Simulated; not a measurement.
# The stack of 1T-PbSeTe under 1T-ZrS2, shifted by a third of the diagonal under a gate, part 2 of 3

Aim: charge, voltage and capacitance of the stack of 1T-PbSeTe under 1T-ZrS2, shifted by a third of the diagonal in a field-effect set-up.

Plane-wave DFT, PBE-D3(BJ), built-in PAW.

So far. Step 2 (Relaxation): The lattice constant a goes from 3.715 to 3.725 Å.

### 3. Gated layer, added electrons 0, start network

The slab is cut off from its images along the normal. A charged sheet stands for each gate, the layer takes the opposite charge, and a barrier ahead of the sheet keeps electrons from leaking to it. The uncharged case sets the zero; a dense mesh is needed because few carriers fill a small part of the zone.

The cell differs from the one that the last finished run ended in (c 49.354 → 49.156 Å).

Input file input.yaml:

```yaml
crystal:
  lattice:
    - [3.7249397932, 0.0, 0.0]
    - [-1.8624698966, 3.2258924885, 0.0]
    - [0.0, 0.0, 49.1564533943]
  atoms:
    - { symbol: Te, position: [0.6666666667, 0.3333333333, 0.3987268944] }
    - { symbol: Pb, position: [0.0, 0.0, 0.4495072821] }
    - { symbol: Se, position: [0.3333333333, 0.6666666667, 0.4849205203] }
    - { symbol: S, position: [0.0, 0.0, 0.5434547625] }
    - { symbol: Zr, position: [0.3333333333, 0.6666666667, 0.5723452037] }
    - { symbol: S, position: [0.6666666667, 0.3333333333, 0.6012731056] }
  periodic: [true, true, false]
  symmetry: { detect: true }
kpoints:
  mp_grid: { grid: [48, 48, 1] }
  band_path:
    path: [[0, 0, 0], [0.5, 0, 0], [0.33333333, 0.33333333, 0], [0, 0, 0]]
    npoints: 16
hamiltonian:
  xc: pbe
  dispersion: d3bj
scf:
  occupations: { method: fermi_dirac, width: 0.02585 }
  convergence: { dr2_threshold: 1.0e-10 }
output:
  forces: true
  eigenvalues: true
  dos: { projected: true, e_range: [-3, 3], de: 0.01 }
  write_potential: true
  write_density: true
  volumetric_format: npy
  elf: true
external_charges:
  - { charge: 0, barrier: 10, axis: 3, height: 34.056, sigma: 0.25 }
```

Launch:

```bash
$ dft run input.yaml --threads 8 --pin off --max-ram 12288MiB --backend cpu --events-out ev --progress --plain --runs-dir out
```

Numbers of over 12 decimals in the logs are rounded to 6 here.

Output:

```text
[...]
Crystal: 6 atoms, lattice volume = 590.676 Å³
Basis set: ecut = 420 eV, 11613 PW (Γ), exchange–correlation on 50×50×720 points (8 copies of the dense FFT grid, shifted against one another)
Bands: 42, of which v1, the nominal top of the filled ones, is band 35 counted from 1 (34 counted from 0)
Symmetry: 6 space group operations
[...]
k-points: 217 of 2304 (time reversal used)
[...]
SCF iter   1: F=—  HF=-30349.667674 eV  |F-HF|=—  |Δ(HF+E_count)|=         —  Δρ=1.16e-3  dr2=7.63e-2  ethr=1.77e-3  ⟨swp⟩=16.5  Hψ=62847  notcnv=0  defer=26
[...]
SCF iter  13: F=-30349.664553 eV  HF=-30349.664553 eV  |F-HF|=4.00e-10  |Δ(HF+E_count)|=   1.71e-9  Δρ=6.96e-8  dr2=6.36e-11  ethr=1.00e-12  ⟨swp⟩=23.4  Hψ=77348  notcnv=0
SCF 1 converged in 13 iterations: F = -30349.664553 eV  dr2 = 6.36e-11
[...]
NSCF: frozen V_eff on 49 k-points
WARN: The output density's exchange-correlation potential varies sharply where the density is thin. Do not read a vacuum level from v_tot or v_xc, or from such a field of the output density. On a cell that repeats whose density bears no net charge and no dipole along the vacuum's axis use v_es (v_loc + v_h of the components); under efield.dipole_correction with no amplitude use v_es + v_field, which holds any externa [...]
SCF converged after 13 iterations
Free energy (F): -30349.664553 eV
[...]
Internal energy: -30349.659054 eV  (E = F + TS)
E sigma→0 (E₀):  -30349.661804 eV
Entropy (-TS):   -0.005499 eV (-0.916 meV/atom)
Fermi energy:    -5.375224 eV
[...]
--- Forces (eV/Å), atoms and charges each counted from 1 ---
  atom   1  Te     0.00000000    -0.00000000    -0.01955101
  atom   2  Pb     0.00000000     0.00000000     0.04669981
  atom   3  Se     0.00000000    -0.00000000    -0.02727826
  atom   4  S      0.00000000     0.00000000     0.00383504
  atom   5  Zr     0.00000000     0.00000000    -0.00048835
  atom   6  S     -0.00000000    -0.00000000    -0.00340329
  external charge   1     0.00000000     0.00000000     0.00018454
  max |Σ_I F_I| component, the external charges' with the atoms': 1.53e-6 eV/Å
--- Band table (eV; the first three rows and the last of 217) ---
  k-point 0: bands = [... 31 lower, -5.4595, -5.4595, -4.8905, -4.5440, -4.5440, -3.9720, -3.9720, -3.4838, ... 3 higher]
  k-point 1: bands = [... 31 lower, -5.4990, -5.4664, -4.8803, -4.5335, -4.5275, -4.0094, -3.9802, -3.4766, ... 3 higher]
  k-point 2: bands = [... 31 lower, -5.6022, -5.4869, -4.8644, -4.5075, -4.4798, -4.1113, -4.0044, -3.4559, ... 3 higher]
  k-point 216: bands = [... 31 lower, -7.8936, -7.8320, -7.1691, -6.5258, -6.0609, -3.9431, -3.0950, -3.0626, ... 3 higher]
```

It took 2 min on 8 threads of Arm Neoverse V2, shared host; peak memory 4 GiB; 16 min of CPU time.

In the SCF lines HF is the Harris–Foulkes energy and dr2 the Hartree energy of the density residual, in eV; the loop may stop once dr2 is under the threshold and the program's other checks hold. Hψ counts applications of the Hamiltonian.

Numbers from this step:

```
potential beyond the upper barrier and gate, less the barrier, from the Fermi level : 5.671 eV
```

Running mean over a fixed 2.6 Å (it still follows the layers) of the planar mean; beyond a gate it holds the 10 eV model barrier. The electron's electrostatic potential energy less the Fermi level by z:

```
z (Å)  electron's electrostatic potential energy less the Fermi level (eV)
    4                                                                 5.08
    6                                                                 5.08
    8                                                                 5.08
   10                                                                 5.08
   12                                                                 5.08
   14                                                                 5.08
   16                                                                 5.07
   18                                                                 2.88
   20                                                               -0.777
   22                                                                -5.46
   24                                                               -1.000
   26                                                               -0.248
   28                                                                -8.67
   30                                                                -1.04
   32                                                                 5.54
   34                                                                 10.5
   36                                                                 15.7
   38                                                                 15.7
   40                                                                 15.7
   42                                                                 15.7
   44                                                                 15.7
```

The density of states has structure finer than the step of the table below, so its rows give means over 0.2 eV, whole bins alone (the curve runs from -3 to 1.99 eV). Peaks (eV: height): -2.80: 11.5, -2.76: 11.6, -2.62: 8.15, -2.01: 8.44, -1.89: 10.8, -1.80: 9.32, -1.68: 14.6.

The density of states by energy, zero at the Fermi level; means over each step:

```
energy (eV)  density of states (states/eV a cell)
       -2.8                                  7.46
       -2.6                                  6.06
       -2.4                                  3.19
       -2.2                                  4.10
       -2.0                                  6.51
       -1.8                                  6.97
       -1.6                                  7.35
       -1.4                                  3.70
       -1.2                                  3.77
       -1.0                                  3.18
       -0.8                                  2.32
       -0.6                                  2.14
       -0.4                                  3.50
       -0.2                                  3.36
        0.0                                  2.59
        0.2                                  2.13
        0.4                                  2.00
        0.6                                  3.03
        0.8                                  3.51
        1.0                                  3.61
        1.2                                  3.20
        1.4                                  2.37
        1.6                                 0.900
        1.8                                  1.36
```

Projected DOS per atom over height of the atomic layer and energy from the Fermi level. Layers: Te Pb Se S Zr S from below.

Values in states/eV, 22 rows by 6 columns, each cell a mean:
```
0.01 0.02 0.01 0.21 1.25 0.21
0.00 0.01 0.00 0.12 0.73 0.13
0.18 0.02 0.01 0.14 1.52 0.14
0.55 0.04 0.05 0.22 2.05 0.22
0.71 0.09 0.17 0.23 2.20 0.24
0.91 0.18 0.38 0.19 1.39 0.19
0.98 0.24 0.48 0.11 0.70 0.11
1.16 0.23 0.45 0.01 0.04 0.01
1.57 0.27 0.55 0.01 0.03 0.02
1.53 0.41 1.23 0.03 0.04 0.03
1.39 0.41 1.41 0.04 0.04 0.05
0.85 0.18 0.88 0.06 0.01 0.05
0.79 0.15 0.88 0.35 0.02 0.33
1.07 0.19 0.92 0.61 0.06 0.59
0.82 0.30 1.04 0.62 0.11 0.60
1.33 0.50 1.37 1.14 0.22 1.03
1.61 0.55 1.79 1.45 0.34 1.45
0.88 0.40 1.27 1.68 0.41 1.97
0.75 0.34 0.70 0.90 0.31 1.05
0.93 0.42 0.72 0.64 0.30 0.76
1.41 0.76 1.03 1.35 0.84 1.82
0.68 0.59 0.80 1.05 0.70 1.33
```
Columns: height of the atomic layer (Å) from 19.6 to 29.6 (not evenly spaced); rows upwards: energy from the Fermi level (eV) from -2.98 to 1.97.

Electronic bands along the path, in eV, zero at the Fermi level:

```
  point  band 32  band 33  band 34  band 35  band 36  band 37  band 38  band 39
      Γ    -0.08    -0.08     0.48     0.83     0.83     1.40     1.40     1.89
halfway    -1.58    -1.04    -0.80     0.30     0.64     0.81     1.95     2.38
      M    -1.88    -1.70    -1.38    -0.50     0.09     0.48     2.42     2.50
halfway    -2.50    -2.00    -1.65    -1.09    -0.23     1.06     2.32     2.40
      K    -2.52    -2.46    -1.79    -1.15    -0.69     1.43     2.28     2.31
halfway    -1.80    -1.29    -1.21    -0.29     0.59     1.30     1.60     2.60
      Γ    -0.08    -0.08     0.48     0.83     0.83     1.40     1.40     1.89
```

ELF in the ca plane at fractional y = 0.000, with atoms of Pb and S within 0.2 Å of it. It is the smooth field of the valence electrons, not physical close to the nuclei.

Ten even steps from '0' (0.00) to '9' (0.88), each cell a mean:
```
11123410033110004996258841000000000000000000
33223443333222102799998621122110000000000000
65432344333565410379986211356542100000000000
66653222235788630035541111478874200000000000
66663111246888740001110112589986310000000000
66653111236788740012321112589875310000000000
66542233334677520257873111477753100000000000
54322444433343201699998411244321000000000000
22123431133211003898689731111000000000000000
11123410023100005994038851000000000000000000
```
Columns run along c (16.0 Å, from fractional 0.40 to 0.72 of the cell), rows up along a (3.7 Å). Atoms in or near the plane, at fractional coordinates: Pb at (0.45, 0.00), S at (0.54, 0.00).

Valence density in the ca plane at fractional y = 0.000, with atoms of Pb and S within 0.2 Å of it. It is the smooth field of the valence electrons, not physical close to the nuclei.

Ten steps, logarithmic in the rise over the least value, from '0' (0.00 × 1e0 e/Å³) to '9' (9.18 × 1e0 e/Å³), each cell a mean:
```
00000000000011112468986311000245545431100000
00000000000111112356764221100134555321111100
00000000001122221234443222110112343322222210
00000000001233322112222233211011222222333321
00000000001233322111112333321000111233333321
00000000001233322111122233211001112223333321
00000000001222221123332222210012233222222211
00000000000112211245653221110123444321111110
00000000000111112368875311000135555421111000
00000000000011112479996311001245435431100000
```
Columns run along c (16.0 Å, from fractional 0.30 to 0.63 of the cell), rows up along a (3.7 Å). Atoms in or near the plane, at fractional coordinates: Pb at (0.45, 0.00), S at (0.54, 0.00).

Electrostatic potential energy in the ca plane at fractional y = 0.000, with atoms of Pb and S within 0.2 Å of it. With pseudopotentials it is smooth inside the atoms' cores, unlike the true potential.

Ten even steps from '0' (-43 eV) to '9' (0 eV), each cell a mean:
```
99999999999999999999997201104899999840103899
99999999999999999999998510026899999974236889
99999999999999999988899865578999999998778888
99999999999999999877889988888888999999988777
99999999999999998766789999999888999999987666
99999999999999999876789998899888999999988767
99999999999999999888899887788889999999888777
99999999999999999999998741147899999986567888
99999999999999999999998400005899999961005899
99999999999999999999997203203899999840202799
```
Columns run along c (16.0 Å, from fractional 0.26 to 0.59 of the cell; values clipped at the 3rd and 97th percentile), rows up along a (3.7 Å). Atoms in or near the plane, at fractional coordinates: Pb at (0.45, 0.00), S at (0.54, 0.00).

There is no gap.

### 4. Gated layer, added electrons 0.5×10¹³ per cm²

input.yaml: that of step 3 with these lines changed.

```diff
@@ -14,2 +14,3 @@
   symmetry: { detect: true }
+total_charge: -0.006008
 kpoints:
@@ -28,3 +29,2 @@
   eigenvalues: true
-  dos: { projected: true, e_range: [-3, 3], de: 0.01 }
   write_potential: true
@@ -32,4 +32,4 @@
   volumetric_format: npy
-  elf: true
 external_charges:
   - { charge: 0, barrier: 10, axis: 3, height: 34.056, sigma: 0.25 }
+  - { charge: 0.006008, axis: 3, height: 35.556, sigma: 0.5 }
```

Output:

```text
[...]
Crystal: 6 atoms, lattice volume = 590.676 Å³
Basis set: ecut = 420 eV, 11613 PW (Γ), exchange–correlation on 50×50×720 points (8 copies of the dense FFT grid, shifted against one another)
Bands: 43, of which v1, the nominal top of the filled ones, is band 35 counted from 1 (34 counted from 0)
Symmetry: 6 space group operations
[...]
k-points: 217 of 2304 (time reversal used)
[...]
SCF iter   1: F=—  HF=-30350.918940 eV  |F-HF|=—  |Δ(HF+E_count)|=         —  Δρ=1.93e-2  dr2=1.48e1  ethr=3.10e-3  ⟨swp⟩=15.5  Hψ=62560  notcnv=0
[...]
SCF iter  15: F=-30349.697190 eV  HF=-30349.697190 eV  |F-HF|=2.11e-10  |Δ(HF+E_count)|=  7.86e-10  Δρ=6.38e-8  dr2=6.80e-11  ethr=1.00e-12  ⟨swp⟩=27.0  Hψ=84888  notcnv=0
SCF 1 converged in 15 iterations: F = -30349.697190 eV  dr2 = 6.80e-11
[...]
SCF converged after 15 iterations
Free energy (F): -30349.697190 eV
[...]
Internal energy: -30349.691714 eV  (E = F + TS)
E sigma→0 (E₀):  -30349.694452 eV
Entropy (-TS):   -0.005476 eV (-0.913 meV/atom)
Fermi energy:    -5.123801 eV
[...]
--- Forces (eV/Å), atoms and charges each counted from 1 ---
  atom   1  Te     0.00000000    -0.00000000    -0.01910257
  atom   2  Pb     0.00000000     0.00000000     0.04169602
  atom   3  Se     0.00000000    -0.00000000    -0.02145293
  atom   4  S      0.00000000     0.00000000     0.01610520
  atom   5  Zr     0.00000000     0.00000000    -0.03234553
  atom   6  S      0.00000000    -0.00000000     0.01516242
  external charge   1     0.00000000     0.00000000     0.00020627
  external charge   2     0.00000000     0.00000000    -0.00027177
  max |Σ_I F_I| component, the external charges' with the atoms': 2.90e-6 eV/Å
--- Band table (eV; the first three rows and the last of 217) ---
  k-point 0: bands = [... 31 lower, -5.2113, -5.2113, -4.6479, -4.3348, -4.3348, -3.7204, -3.7204, -3.2759, ... 4 higher]
  k-point 1: bands = [... 31 lower, -5.2513, -5.2182, -4.6375, -4.3242, -4.3183, -3.7579, -3.7286, -3.2687, ... 4 higher]
  k-point 2: bands = [... 31 lower, -5.3559, -5.2386, -4.6211, -4.2976, -4.2707, -3.8601, -3.7528, -3.2480, ... 4 higher]
  k-point 216: bands = [... 31 lower, -7.6953, -7.6129, -6.9308, -6.2757, -5.8133, -3.7337, -2.8844, -2.8530, ... 4 higher]
```

It took 2.1 min on 8 threads; peak memory 4.1 GiB; 17 min of CPU time.

Numbers from this step:

```
energy at zero smearing                                                             : -30349.6945 eV
potential beyond the upper barrier and gate, less the barrier, from the Fermi level : 5.168 eV
```

Electronic bands along the path, in eV, zero at the Fermi level:

```
  point  band 32  band 33  band 34  band 35  band 36  band 37  band 38  band 39
      Γ    -0.09    -0.09     0.48     0.79     0.79     1.40     1.40     1.85
halfway    -1.59    -1.08    -0.81     0.29     0.64     0.77     1.91     2.34
      M    -1.92    -1.72    -1.38    -0.50     0.09     0.44     2.38     2.49
halfway    -2.52    -2.04    -1.66    -1.09    -0.24     1.02     2.29     2.36
      K    -2.57    -2.49    -1.81    -1.15    -0.69     1.39     2.24     2.27
halfway    -1.82    -1.30    -1.24    -0.30     0.59     1.26     1.56     2.56
      Γ    -0.09    -0.09     0.48     0.79     0.79     1.40     1.40     1.85
```

Against the uncharged case this takes +0.50 V.

### 5. Gated layer, added electrons -0.5×10¹³ per cm²

input.yaml: that of step 4 with these lines changed.

```diff
@@ -14,3 +14,3 @@
   symmetry: { detect: true }
-total_charge: -0.006008
+total_charge: 0.006008
 kpoints:
@@ -34,2 +34,2 @@
   - { charge: 0, barrier: 10, axis: 3, height: 34.056, sigma: 0.25 }
-  - { charge: 0.006008, axis: 3, height: 35.556, sigma: 0.5 }
+  - { charge: -0.006008, axis: 3, height: 35.556, sigma: 0.5 }
```

Output:

```text
[...]
Crystal: 6 atoms, lattice volume = 590.676 Å³
Basis set: ecut = 420 eV, 11613 PW (Γ), exchange–correlation on 50×50×720 points (8 copies of the dense FFT grid, shifted against one another)
Bands: 42, of which v1, the nominal top of the filled ones, is band 35 counted from 1 (34 counted from 0)
Symmetry: 6 space group operations
[...]
k-points: 217 of 2304 (time reversal used)
[...]
--- Band table (eV; the first three rows and the last of 217) ---
  k-point 0: bands = [... 31 lower, -5.7089, -5.7089, -5.1340, -4.7527, -4.7527, -4.2249, -4.2249, -3.6913, ... 3 higher]
  k-point 1: bands = [... 31 lower, -5.7478, -5.7158, -5.1241, -4.7424, -4.7361, -4.2622, -4.2331, -3.6842, ... 3 higher]
  k-point 2: bands = [... 31 lower, -5.8497, -5.7363, -5.1087, -4.7168, -4.6884, -4.3637, -4.2573, -3.6635, ... 3 higher]
  k-point 216: bands = [... 31 lower, -8.0915, -8.0517, -7.4072, -6.7772, -6.3097, -4.1520, -3.3059, -3.2718, ... 3 higher]
[key lines of the parts left out:]
SCF converged after 16 iterations
Free energy (F): -30349.629043 eV
Fermi energy:    -5.627855 eV
```

Wall time 2.2 min (8 threads); peak memory 4 GiB; 17 min of CPU time.

The electronic bands at the labelled points (eV, zero at the Fermi level):

```
  point  band 32  band 33  band 34  band 35  band 36  band 37  band 38  band 39
      Γ    -0.08    -0.08     0.49     0.88     0.88     1.40     1.40     1.94
halfway    -1.57    -1.01    -0.80     0.30     0.64     0.85     1.99     2.42
      M    -1.84    -1.67    -1.37    -0.49     0.09     0.53     2.47     2.50
halfway    -2.49    -1.97    -1.64    -1.09    -0.23     1.11     2.36     2.44
      K    -2.46    -2.42    -1.78    -1.15    -0.68     1.48     2.32     2.36
halfway    -1.79    -1.29    -1.17    -0.29     0.60     1.34     1.64     2.65
      Γ    -0.08    -0.08     0.49     0.88     0.88     1.40     1.40     1.94
```

Against the uncharged case this takes -0.50 V.

### 6. Gated layer, added electrons 2×10¹³ per cm²

input.yaml: that of step 5 with these lines changed.

```diff
@@ -14,3 +14,3 @@
   symmetry: { detect: true }
-total_charge: 0.006008
+total_charge: -0.024033
 kpoints:
@@ -34,2 +34,2 @@
   - { charge: 0, barrier: 10, axis: 3, height: 34.056, sigma: 0.25 }
-  - { charge: -0.006008, axis: 3, height: 35.556, sigma: 0.5 }
+  - { charge: 0.024033, axis: 3, height: 35.556, sigma: 0.5 }
```

Output:

```text
[...]
Crystal: 6 atoms, lattice volume = 590.676 Å³
Basis set: ecut = 420 eV, 11613 PW (Γ), exchange–correlation on 50×50×720 points (8 copies of the dense FFT grid, shifted against one another)
Bands: 43, of which v1, the nominal top of the filled ones, is band 35 counted from 1 (34 counted from 0)
Symmetry: 6 space group operations
[...]
k-points: 217 of 2304 (time reversal used)
[...]
--- Band table (eV; the first three rows and the last of 217) ---
  k-point 0: bands = [... 31 lower, -4.4747, -4.4747, -3.9264, -3.7037, -3.7037, -2.9738, -2.9738, -2.6494, ... 4 higher]
  k-point 1: bands = [... 31 lower, -4.5162, -4.4816, -3.9160, -3.6920, -3.6873, -3.0118, -2.9820, -2.6421, ... 4 higher]
  k-point 2: bands = [... 31 lower, -4.6242, -4.5019, -3.8992, -3.6634, -3.6398, -3.1151, -3.0063, -2.6214, ... 4 higher]
  k-point 216: bands = [... 31 lower, -7.0972, -6.9580, -6.2168, -5.5336, -5.0778, -3.1024, -2.2527, -2.2211, ... 4 higher]
[key lines of the parts left out:]
SCF converged after 15 iterations
Free energy (F): -30349.778030 eV
Fermi energy:    -4.377729 eV
```

The job ended after 2.1 min (8 threads; peak memory 4.1 GiB).

Against the uncharged case this takes +1.99 V.

(Part 2 of 3 ends here.)

[Logs are printed without paths, hosts, clocks, repeated set-up lines and the standing remarks that a program may print on its own settings, such as how far it seeks lower states.]

[Hosts, paths, dates, database ids (printed as entryN), source tags and the programs' standing remarks are cut or masked in the printed files.]

[Maps of the electrostatic potential energy from the program leave out the sawtooth potential of an applied field or a dipole correction, so their vacuum need not be flat; planar profiles and work functions include it.]
